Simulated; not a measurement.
Entries from a set of simulations; values are calculated unless marked as measured.

```json
{"subject": "The 1T-SbSBr monolayer under a gate", "lattice_ang": [[3.9326, 0.0, -0.0], [-1.9663, 3.4057, -0.0], [0.0, 0.0, 36.1482]], "atoms": [["Br", 0.6667, 0.3333, 0.4537], ["Sb", 0.0, 0.0, 0.5075], ["S", 0.3333, 0.6667, 0.5463]], "method": "plane-wave DFT, PBE-D3(BJ), built-in PAW (and 1 further level or step)", "program": "unnamed code", "settings_of_one_run": "cutoff 420 eV, 42×42×1 k-mesh, Fermi-Dirac occupations, smearing width 0.02585 eV, 1 layers, stack 1T-SbSBr monolayer, gates one, above, added electrons 0, PAW set soft 2, distance from the layer to a gate 5 Å", "cost": "11 runs, 12 min in all on 4 threads of Arm Neoverse V1, shared host (the runs of this entry)", "notes": "The program’s warnings: xc potential rough in thin density. Spin-orbit coupling is left out, which matters for the bands of elements this heavy.", "results": {"gap_with_uncharged_gates": "1.42 eV", "gate_voltage_at_10x1e13_holes_per_cm2": "-8.23 V", "fermi_level_shift_at_10x1e13_holes_per_cm2": "-0.78 eV", "gate_voltage_at_10x1e13_electrons_per_cm2": "+8.37 V", "fermi_level_shift_at_10x1e13_electrons_per_cm2": "+1.23 eV", "total_capacitance_near_6p5x1e13_holes_per_cm2": "2.12 µF/cm²", "mean_quantum_capacitance_near_6p5x1e13_holes_per_cm2": "236 µF/cm²"}}
```

[Logs are printed without paths, hosts, clocks, repeated set-up lines and the standing remarks that a program may print on its own settings, such as how far it seeks lower states.]

[Hosts, paths, dates, database ids (printed as entryN), source tags and the programs' standing remarks are cut or masked in the printed files.]

[Maps of the electrostatic potential energy from the program leave out the sawtooth potential of an applied field or a dipole correction, so their vacuum need not be flat; planar profiles and work functions include it.]
